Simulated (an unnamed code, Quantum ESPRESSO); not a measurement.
# STM maps of graphene, 4×4 cell, one C replaced by B, part 4 of 5

Aim: filled- and empty-state images of graphene, 4×4 cell, one C replaced by B in the Tersoff-Hamann picture.

Quantum ESPRESSO 7.5; plane-wave DFT, LDA, GBRV ultrasoft pseudopotentials; geometry and cross-check by the unnamed code with PAW datasets.

So far. Step 2 (Geometry from the unnamed code): The relaxation lowers the energy by 11 meV an atom. Step 4 (Potential by pp.x): The vacuum is flat to 0.1 meV/Å, so its level is well defined. Inside the slab the curve depends on the local part of the pseudopotentials; only the vacuum level has a meaning of its own.

## 7. States from 0 to 1 eV

Contents of ildos1.in:

```
&inputpp
  prefix = 'nscf'
  outdir = './out'
  filplot = 'ildos1.dat'
  plot_num = 10
  emin = -2.81
  emax = -1.81
/
```

On the command line:

```
> OMP_NUM_THREADS=1 mpirun -n 8 pp.x -in ildos1.in > ildos1.out
```

Numbers from this step:

```
corrugation, 0 to 1 eV, current set at 2.5 Å                                   : 1.618 Å
decay constant κ of the states from 0 to 1 eV (the density falls as exp(−2κz)) : 1.704 Å⁻¹
```

Window 0 to 1 eV. Planar mean of the window's density against height over the top atom:

```
height over the top atom (Å)  planar mean of the window's density (e/Å³)
                        1.50                                      9.1e-4
                        1.70                                      4.7e-4
                        1.90                                      2.4e-4
                        2.10                                      1.2e-4
                        2.30                                      6.1e-5
                        2.50                                      3.0e-5
                        2.70                                      1.5e-5
                        2.90                                      7.5e-6
                        3.10                                      3.8e-6
                        3.30                                      1.9e-6
                        3.50                                      9.5e-7
                        3.70                                      4.9e-7
                        3.90                                      2.4e-7
                        4.10                                      1.4e-7
                        4.30                                      9.5e-8
                        4.50                                      5.4e-8
                        4.70                                      2.2e-8
                        4.90                                     -1.4e-9
```

Density over a1 and a2. Window 0 to 1 eV about the Fermi level; constant height, 2.5 Å over the top atom.

Values in units of 1e-4 e/Å³, 12 rows by 16 columns, each cell a mean:
```
0.6 1.2 1.0 0.3 0.1 0.3 0.3 0.1 0.2 0.4 0.3 0.1 0.2 0.4 0.2 0.1
0.4 0.5 0.3 0.2 0.3 0.3 0.1 0.2 0.4 0.5 0.3 0.1 0.2 0.4 0.2 0.2
0.1 0.1 0.1 0.2 0.1 0.2 0.3 0.2 0.2 0.3 0.3 0.1 0.1 0.2 0.1 0.1
0.1 0.2 0.2 0.1 0.2 0.5 0.4 0.2 0.3 0.5 0.3 0.1 0.1 0.2 0.2 0.1
0.2 0.2 0.2 0.1 0.2 0.4 0.3 0.3 0.4 0.3 0.1 0.2 0.2 0.2 0.2 0.2
0.1 0.2 0.2 0.1 0.1 0.1 0.1 0.1 0.1 0.1 0.2 0.2 0.1 0.2 0.3 0.1
0.1 0.2 0.2 0.2 0.2 0.3 0.3 0.2 0.1 0.2 0.2 0.1 0.2 0.4 0.3 0.1
0.2 0.1 0.1 0.2 0.3 0.3 0.2 0.2 0.1 0.2 0.2 0.3 0.3 0.4 0.3 0.2
0.1 0.1 0.2 0.2 0.1 0.2 0.2 0.1 0.1 0.2 0.2 0.1 0.1 0.2 0.2 0.1
0.3 0.7 1.0 1.1 1.1 0.8 0.4 0.1 0.1 0.2 0.2 0.1 0.2 0.2 0.2 0.1
0.6 1.4 2.2 2.2 1.5 0.7 0.2 0.1 0.2 0.2 0.2 0.2 0.2 0.2 0.1 0.2
0.6 1.6 2.2 1.5 0.5 0.2 0.2 0.2 0.1 0.1 0.1 0.1 0.1 0.2 0.2 0.1
```
Columns: a1 from 0 to 0.979; rows upwards: a2 from 0 to 0.979.

Tip height over the top atom over a1 and a2. Window 0 to 1 eV about the Fermi level; constant current, set by the mean density at 2.5 Å.

Ten even steps from '_' (1.74 Å) to '@' (3.17 Å), each cell a mean:
```
++##%%%%%%##**::::==++++++==::::==++++++==--::--++++++==::..
**########++----==++++++==----++++****++==----==++++++==----
********++======++++++==----==++******++==----==++++++==--==
==++====--====++++==----====++++++++++++==----==++++====--==
::::::----======------==++++========++++==--::--======--::::
__..::--====--..::==++++++++----==++++++==::..::--====--::__
----======--::::==++****++++==++++****++==::::--======------
====++====--::--++++****++++++++****++==----====++==========
==========------==++++++====++++++++==----==================
----======--::::------------------::----======----====++====
..--======--::..::----------::....--======--....--==++++==::
::--======------====++++====------========::::--++++++++--::
==============++++++++++++================--==++++**++++==--
==============++++++++++++==================++++++++++++====
==--::----====------======----::--======++============++====
....::--====--::..::--====--..__::--======--::::--========--
__--++++******++++******++--..__::========::..::--======--__
==++**##%%%%%%%%%%%%##**++--..::--========----========--::..
++##%%%%@@@@@@@@@@%%##**==--::--======================--::--
**##%%@@@@@@@@@@%%##**++==--==========================----==
**##%%@@@@@@@@%%##++==========----::--------::--========--==
++##%%@@@@@@%%**--::--==++==--::..::------::..--==++++==::::
```
Columns: a1 from 0 to 0.979; rows upwards: a2 from 0 to 0.979.

## 8. Image for the window -0.4 to 0.4 eV

Contents of ildos2.in:

```
&inputpp
  prefix = 'nscf'
  outdir = './out'
  filplot = 'ildos2.dat'
  plot_num = 10
  emin = -3.21
  emax = -2.41
/
```

On the command line:

```
> OMP_NUM_THREADS=1 mpirun -n 8 pp.x -in ildos2.in > ildos2.out
```

Numbers from this step:

- corrugation, -0.4 to 0.4 eV, current set at 2.5 Å: 1.415 Å
- decay constant κ of the states from -0.4 to 0.4 eV (the density falls as exp(−2κz)): 1.736 Å⁻¹

Window -0.4 to 0.4 eV. Table of planar mean of the window's density by height over the top atom:

| height over the top atom (Å) | planar mean of the window's density (e/Å³) |
| --- | --- |
| 1.50 | 9.1e-4 |
| 1.70 | 4.7e-4 |
| 1.90 | 2.4e-4 |
| 2.10 | 1.2e-4 |
| 2.30 | 5.9e-5 |
| 2.50 | 2.9e-5 |
| 2.70 | 1.5e-5 |
| 2.90 | 7.1e-6 |
| 3.10 | 3.6e-6 |
| 3.30 | 1.8e-6 |
| 3.50 | 8.7e-7 |
| 3.70 | 4.4e-7 |
| 3.90 | 2.1e-7 |
| 4.10 | 1.3e-7 |
| 4.30 | 8.5e-8 |
| 4.50 | 4.8e-8 |
| 4.70 | 1.8e-8 |
| 4.90 | -4.4e-9 |

Tip height over the top atom over a1 and a2. Window -0.4 to 0.4 eV about the Fermi level; constant current, set by the mean density at 2.5 Å.

Values in Å, 12 rows by 16 columns, each cell a mean:
```
2.67 2.89 2.82 2.44 2.22 2.52 2.52 2.28 2.35 2.56 2.50 2.24 2.39 2.57 2.43 2.15
2.58 2.61 2.49 2.44 2.53 2.51 2.40 2.41 2.54 2.56 2.45 2.37 2.49 2.55 2.46 2.43
2.10 2.32 2.44 2.38 2.23 2.34 2.45 2.38 2.30 2.43 2.44 2.26 2.25 2.43 2.43 2.23
2.26 2.44 2.41 2.21 2.34 2.57 2.55 2.36 2.44 2.59 2.50 2.22 2.29 2.46 2.40 2.21
2.43 2.43 2.41 2.40 2.49 2.52 2.46 2.43 2.51 2.51 2.44 2.40 2.42 2.44 2.46 2.45
2.12 2.35 2.41 2.24 2.16 2.33 2.39 2.28 2.14 2.31 2.41 2.29 2.12 2.36 2.46 2.29
2.29 2.45 2.42 2.33 2.44 2.56 2.53 2.37 2.33 2.45 2.42 2.23 2.32 2.50 2.45 2.24
2.42 2.42 2.44 2.46 2.46 2.47 2.48 2.44 2.41 2.43 2.46 2.45 2.46 2.48 2.47 2.45
2.06 2.35 2.48 2.35 2.14 2.37 2.46 2.26 2.05 2.35 2.45 2.28 2.12 2.35 2.45 2.27
2.38 2.70 2.83 2.86 2.84 2.77 2.58 2.23 2.24 2.45 2.42 2.24 2.30 2.45 2.40 2.18
2.67 2.94 3.07 3.08 2.96 2.71 2.48 2.42 2.43 2.42 2.42 2.41 2.41 2.45 2.43 2.43
2.65 2.99 3.07 2.94 2.50 2.33 2.48 2.40 2.16 2.32 2.43 2.25 2.20 2.45 2.45 2.23
```
Columns: a1 from 0 to 0.979; rows upwards: a2 from 0 to 0.979.

## 9. The same in the unnamed code

As a check, the same structure is run in the unnamed code.

Level of this step: plane-wave DFT, PBE, unnamed-code PAW (unnamed code).

Contents of input.yaml:

```yaml
crystal:
  lattice:
    - [9.868, 0.0, 0.0]
    - [-4.934, 8.5459386845, 0.0]
    - [0.0, 0.0, 15.0]
  atoms:
    - { symbol: B, position: [0.1666666667, 0.0833333333, 0.5], spin: 1.0 }
    - { symbol: C, position: [0.1653752395, 0.3347786322, 0.5] }
    - { symbol: C, position: [0.1668392824, 0.5834196412, 0.5] }
    - { symbol: C, position: [0.1653752395, 0.8305966074, 0.5] }
    - { symbol: C, position: [0.4194033926, 0.0846247605, 0.5] }
    - { symbol: C, position: [0.4194033926, 0.3347786322, 0.5] }
    - { symbol: C, position: [0.416352177, 0.582704354, 0.5] }
    - { symbol: C, position: [0.416352177, 0.833647823, 0.5] }
    - { symbol: C, position: [0.6665803588, 0.0831607176, 0.5] }
    - { symbol: C, position: [0.667113846, 0.333556923, 0.5] }
    - { symbol: C, position: [0.6665803588, 0.5834196412, 0.5] }
    - { symbol: C, position: [0.667295646, 0.833647823, 0.5] }
    - { symbol: C, position: [0.9152213678, 0.0846247605, 0.5] }
    - { symbol: C, position: [0.916443077, 0.333556923, 0.5] }
    - { symbol: C, position: [0.916443077, 0.582886154, 0.5] }
    - { symbol: C, position: [0.9152213678, 0.8305966074, 0.5] }
    - { symbol: C, position: [0.0797085656, 0.1702914344, 0.5] }
    - { symbol: C, position: [0.0831087081, 0.417783533, 0.5] }
    - { symbol: C, position: [0.0831087081, 0.6653251751, 0.5] }
    - { symbol: C, position: [0.0797085656, 0.9094171312, 0.5] }
    - { symbol: C, position: [0.3405828688, 0.1702914344, 0.5] }
    - { symbol: C, position: [0.3335163617, 0.4170327234, 0.5] }
    - { symbol: C, position: [0.3329760733, 0.6664880366, 0.5] }
    - { symbol: C, position: [0.3335163617, 0.9164836383, 0.5] }
    - { symbol: C, position: [0.5846748249, 0.1668912919, 0.5] }
    - { symbol: C, position: [0.5846748249, 0.417783533, 0.5] }
    - { symbol: C, position: [0.5835119634, 0.6664880366, 0.5] }
    - { symbol: C, position: [0.5835119634, 0.9170239267, 0.5] }
    - { symbol: C, position: [0.832216467, 0.1668912919, 0.5] }
    - { symbol: C, position: [0.8333333333, 0.4166666667, 0.5] }
    - { symbol: C, position: [0.832216467, 0.6653251751, 0.5] }
    - { symbol: C, position: [0.8329672766, 0.9164836383, 0.5] }
magnetization:
  spin_polarized: true
kpoints:
  mp_grid: { grid: [5, 5, 1] }
hamiltonian:
  xc: pbe
scf:
  occupations: { method: fermi_dirac, width: 0.05 }
  convergence: { dr2_threshold: 1.0e-08 }
output:
  band_densities:
    - { e_range: [-1.0, 0.0] }
    - { e_range: [0.0, 1.0] }
    - { e_range: [-0.4, 0.4] }
  write_potential: true
  write_density: true
  volumetric_format: npy
```

On the command line:

```
> dft run input.yaml --threads 8 --pin off --max-ram 16384MiB --backend cpu --events-out ev --progress --plain --runs-dir out
```

Numbers of over 12 decimals in the logs are rounded to 6 here.

The program printed:

```text
[...]
Crystal: 32 atoms, lattice volume = 1264.970 Å³
Basis set: ecut = 420 eV, 24771 PW (Γ)
Bands: 96, of which v1, the nominal top of the filled ones, is band 64 counted from 1 (63 counted from 0)
Symmetry: 12 space group operations
[...]
k-points: 5 of 25 (time reversal used)
[...]
Starting moments: Σ|m| = 1 μB on 1 of 32 sites
[...]
SCF iter   1: F=—  HF=-7953.458402 eV  |F-HF|=—  |Δ(HF+E_count)|=         —  Δρ=3.24e-2 (↑3.13e-2 ↓3.24e-2)  dr2=4.83e1  dr2_m=1.21e-1  M=0.229 μB ∫|m|=0.325 μB  β_m=0.30  ethr=3.10e-3  ⟨swp⟩=12.3  Hψ=6306  notcnv=0  defer=117
[...]
SCF iter  16: F=-7933.987884 eV  HF=-7933.987884 eV  |F-HF|=5.38e-10  |Δ(HF+E_count)|=   6.74e-9  Δρ=1.42e-7 (↑1.18e-7 ↓1.42e-7)  dr2=7.15e-10  dr2_m=9.09e-11  M=0.000 μB ∫|m|=0.000 μB  ethr=2.12e-12  ⟨swp⟩=4.3  Hψ=2704  notcnv=0
SCF 1 converged in 16 iterations: F = -7933.987884 eV  dr2 = 7.15e-10
[...]
WARN: The output density's exchange-correlation potential varies sharply where the density is thin. Do not read a vacuum level from v_tot or v_xc, or from such a field of the output density. On a cell that repeats whose density bears no net charge and no dipole along the vacuum's axis use v_es (v_loc + v_h of the components); under efield.dipole_correction with no amplitude use v_es + v_field, which holds any externa [...]
SCF converged after 16 iterations
Magnetization: 0.0000 μB (63.5000 up, 63.5000 down)
Absolute magnetization: 0.0001 μB (∫|ρ↑−ρ↓|, with the PAW one-centre terms)
[...]
Per-site moments (μB) at R_I (Å): [(1.5056523341654481e-6, 0.613089), (-5.882628771032039e-7, 0.580018), (-7.4418555007684e-7, 0.583912), (-5.882628771085538e-7, 0.580018), (-5.882628771039783e-7, 0.580018), (-5.882628771090583e-7, 0.580018), (-5.767912316301506e-7, 0.584026), (-5.767912316570226e-7, 0.584026), (-7.441855500840618e-7, 0.583912), (-5.367346380226929e-7, 0.585957), (-7.441855500804969e-7, 0.583912), (- [...]
Free energy (F): -7933.987884 eV
[...]
Internal energy: -7933.954663 eV  (E = F + TS)
E sigma→0 (E₀):  -7933.971274 eV
Entropy (-TS):   -0.033221 eV (-1.038 meV/atom)
Fermi energy:    -2.505196 eV
[...]
--- Band table (eV; the first three rows and the last of 10) ---
  k-point 0 ↑: bands = [... 60 lower, -4.2124, -4.0222, -4.0222, -3.0901, 0.0041, 0.0041, 0.0758, 0.9787, ... 28 higher]
  k-point 1 ↑: bands = [... 60 lower, -4.1005, -3.8330, -3.6106, -2.9554, 0.0673, 0.0866, 0.1932, 0.2980, ... 28 higher]
  k-point 2 ↑: bands = [... 60 lower, -4.1675, -3.7014, -2.9041, -2.4947, -0.6186, -0.4236, 0.3729, 0.3967, ... 28 higher]
  k-point 4 ↓: bands = [... 60 lower, -3.7636, -3.4300, -3.0092, -1.9984, -1.1597, -0.3069, -0.0822, 0.1479, ... 28 higher]
--- Band densities, each state counted as filled ---
  window                                       electrons  max residual (eV)  cut levels
  e_range: [-1, 0]                   1.240000 + 1.240000             5.1e-6           0
  e_range: [0, 1]                    0.720000 + 0.720000             1.3e-4           0
  e_range: [-0.4, 0.4]               0.720000 + 0.720000             6.9e-6           0
```

The job ended after 31 s (8 threads; peak memory 4.7 GiB; 3.8 min of CPU time).

Numbers from this step:

- free energy: -7933.9879 eV
- energy at zero smearing: -7933.9713 eV
- smearing term TS: 0.03322 eV
- Fermi energy: -2.505 eV
- corrugation, -1 to 0 eV, current set at 2.5 Å: 1.561 Å
- corrugation, -1 to 0 eV, current set at 3.5 Å: 1.480 Å
- decay constant κ of the states from -1 to 0 eV (the density falls as exp(−2κz)): 1.621 Å⁻¹
- apparent barrier height (κ/0.512)², -1 to 0 eV: 10.01 eV
- corrugation, 0 to 1 eV, current set at 2.5 Å: 1.665 Å
- corrugation, 0 to 1 eV, current set at 3.5 Å: 1.445 Å
- decay constant κ of the states from 0 to 1 eV (the density falls as exp(−2κz)): 1.548 Å⁻¹
- apparent barrier height (κ/0.512)², 0 to 1 eV: 9.124 eV
- corrugation, -0.4 to 0.4 eV, current set at 2.5 Å: 1.491 Å
- corrugation, -0.4 to 0.4 eV, current set at 3.5 Å: 1.326 Å

Tip height over the top atom over a1 and a2. Window -1 to 0 eV about the Fermi level; constant current, set by the mean density at 2.5 Å.

Values in Å, 12 rows by 16 columns, each cell a mean:
```
2.70 2.92 2.86 2.51 2.25 2.56 2.60 2.33 2.28 2.53 2.46 2.22 2.48 2.63 2.47 2.20
2.61 2.64 2.55 2.48 2.57 2.59 2.44 2.26 2.39 2.42 2.28 2.37 2.58 2.61 2.51 2.48
2.13 2.38 2.48 2.40 2.25 2.28 2.28 2.26 2.27 2.28 2.27 2.22 2.27 2.44 2.48 2.31
2.20 2.40 2.34 2.21 2.36 2.49 2.43 2.28 2.35 2.49 2.47 2.28 2.21 2.39 2.37 2.13
2.34 2.30 2.37 2.49 2.52 2.42 2.28 2.24 2.38 2.52 2.52 2.39 2.28 2.34 2.38 2.37
1.91 2.16 2.34 2.26 2.16 2.34 2.44 2.29 2.10 2.31 2.34 2.11 1.91 2.21 2.30 2.16
2.19 2.34 2.35 2.33 2.51 2.64 2.61 2.44 2.30 2.35 2.31 2.14 2.07 2.15 2.15 2.08
2.35 2.41 2.49 2.50 2.47 2.49 2.52 2.50 2.41 2.36 2.38 2.34 2.19 2.18 2.32 2.37
2.02 2.41 2.54 2.43 2.21 2.42 2.52 2.35 1.98 2.23 2.36 2.19 1.90 2.24 2.36 2.16
2.44 2.74 2.88 2.92 2.91 2.82 2.63 2.33 2.27 2.38 2.30 2.07 2.13 2.36 2.38 2.25
2.71 2.97 3.11 3.13 3.00 2.76 2.54 2.49 2.41 2.33 2.36 2.36 2.30 2.41 2.48 2.49
2.69 3.02 3.11 2.99 2.56 2.36 2.51 2.45 2.13 2.37 2.52 2.32 2.16 2.47 2.49 2.27
```
Columns: a1 from 0 to 0.972; rows upwards: a2 from 0 to 0.972.

Tip height over the top atom over a1 and a2. Window -1 to 0 eV about the Fermi level; constant current, set by the mean density at 3.5 Å.

Values in Å, 12 rows by 16 columns, each cell a mean:
```
3.85 4.02 3.97 3.67 3.23 3.40 3.48 3.27 3.22 3.42 3.35 3.18 3.39 3.49 3.29 3.32
3.67 3.70 3.55 3.37 3.43 3.48 3.34 3.18 3.31 3.34 3.19 3.28 3.47 3.47 3.37 3.46
3.20 3.33 3.37 3.31 3.22 3.21 3.20 3.24 3.29 3.25 3.18 3.17 3.24 3.34 3.36 3.28
3.13 3.29 3.24 3.16 3.28 3.38 3.35 3.28 3.32 3.39 3.37 3.21 3.15 3.28 3.26 3.07
3.24 3.20 3.25 3.38 3.41 3.32 3.19 3.16 3.29 3.41 3.41 3.28 3.18 3.24 3.27 3.26
2.93 3.08 3.24 3.20 3.15 3.27 3.35 3.24 3.10 3.22 3.24 3.05 2.93 3.14 3.21 3.11
3.12 3.23 3.25 3.25 3.40 3.51 3.49 3.35 3.23 3.25 3.21 3.08 3.03 3.08 3.08 3.05
3.25 3.30 3.37 3.36 3.30 3.32 3.38 3.38 3.31 3.25 3.27 3.25 3.11 3.10 3.22 3.26
3.06 3.40 3.56 3.55 3.45 3.52 3.53 3.35 3.00 3.14 3.26 3.13 2.93 3.16 3.26 3.10
3.50 3.82 3.99 4.06 4.04 3.92 3.69 3.36 3.20 3.27 3.20 3.01 3.07 3.26 3.27 3.22
3.80 4.08 4.21 4.23 4.11 3.86 3.54 3.39 3.31 3.23 3.25 3.25 3.20 3.30 3.37 3.47
3.88 4.14 4.21 4.12 3.79 3.39 3.38 3.35 3.12 3.28 3.40 3.24 3.14 3.36 3.34 3.38
```
Columns: a1 from 0 to 0.972; rows upwards: a2 from 0 to 0.972.

(Continued in part 5 of 5.)

[Logs are printed without paths, hosts, clocks, repeated set-up lines and the standing remarks that a program may print on its own settings, such as how far it seeks lower states.]

[Hosts, paths, dates, database ids (printed as entryN), source tags and the programs' standing remarks are cut or masked in the printed files.]

[Maps of the electrostatic potential energy from the unnamed code leave out the sawtooth potential of an applied field or a dipole correction, so their vacuum need not be flat; planar profiles and work functions include it.]
